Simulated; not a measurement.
# Calculated records

```
! title: Zn2As2Pb (built on the sites of a database entry of CaCd2As2): phonons and vibrational spectra
! method: DFT r2SCAN, scalar-relativistic, plane waves, PAW
! program: unnamed code
! settings of one run: cutoff 500 eV, 12×12×6 k-mesh, Methfessel-Paxton occupations, smearing width 0.2 eV
! cost: 4 runs, 11 min in all on 8 threads of Arm Neoverse V1, shared host (the runs of this entry)
! notes: The structure was built from a prototype and need not be the compound’s stable phase. With no gap, or one that is small against the smearing, the frequencies hang on the k mesh and the smearing, most of all near Kohn anomalies. Spin-orbit coupling is left out, which can matter for the heavy elements here. The starting cell was built on a prototype and not taken from a measurement, so the phase need not exist. These are harmonic frequencies at zero temperature: anharmonic shifts, linewidths and thermal expansion are left out.
! space group after relaxation (within 0.01 Å): P-3m1
! volume per atom: 22.1 Å³
! electronic character: no gap on this mesh
! highest optical mode at the zone centre (no LO-TO term): 187 cm⁻¹
! lowest optical zone-centre mode: 40.8 cm⁻¹
! imaginary modes at Γ (the only wavevector solved): none
CELL_PARAMETERS angstrom
4.20188 0.00000 0.00000
-2.10094 3.63893 0.00000
0.00000 0.00000 7.24140
ATOMIC_POSITIONS crystal
Pb 0.00000 0.00000 0.00000
Zn 0.33333 0.66667 0.62914
Zn 0.66667 0.33333 0.37086
As 0.33333 0.66667 0.26863
As 0.66667 0.33333 0.73137
```

[Logs are printed without paths, hosts, clocks, repeated set-up lines and the standing remarks that a program may print on its own settings, such as how far it seeks lower states.]

[Hosts, paths, dates, database ids (printed as entryN), source tags and the programs' standing remarks are cut or masked in the printed files.]
